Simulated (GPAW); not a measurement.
Computed results, one entry a study.

```json
{"subject": "STM contrast on 1T-PbSSe monolayer", "lattice_ang": [[3.9226, 0.0, 0.0], [-1.9613, 3.3971, 0.0], [0.0, 0.0, 17.2089]], "atoms": [["Se", 0.6667, 0.3333, 0.4068], ["Pb", 1.0, 0.0, 0.5047], ["S", 0.3333, 0.6667, 0.5932]], "method": "GPAW, PAW setups; slab in vacuum (and 1 further level or step)", "program": "GPAW 26.7.0", "settings_of_one_run": "mode pw, cutoff 400 eV, PBE, k mesh (9, 9), fermi-dirac smearing, smearing width 0.05 eV, nbands 200, dipole on, probe 4.8 Å, height 3.5 Å, vac 7 Å, STM (-0.5, 0.5) V", "cost": "3 runs, 9 min in all on 1 thread of Arm Neoverse V2, shared host (the runs of this entry)", "notes": "The images are of Tersoff-Hamann type: an s-wave tip, no tip-sample forces, heights closer than in a microscope. The relaxation of atoms and cell ran in a fully periodic cell without the dipole layer, so the atoms of this polar layer felt a small spurious field. The layer’s cell and atoms come from the relaxation; spin-orbit coupling and temperature are left out.", "results": {"work_function_upper_and_lower_face": "6.264 and 5.902 eV", "dipole_along_the_normal": "-0.0266 e Å", "corrugation_at_minus_0p5_v": "0.113 Å", "corrugation_at_0p5_v": "0.477 Å"}}
```

[Logs are printed without paths, hosts, clocks, repeated set-up lines and the standing remarks that a program may print on its own settings, such as how far it seeks lower states.]

[Hosts, paths, dates, database ids (printed as entryN), source tags and the programs' standing remarks are cut or masked in the printed files.]
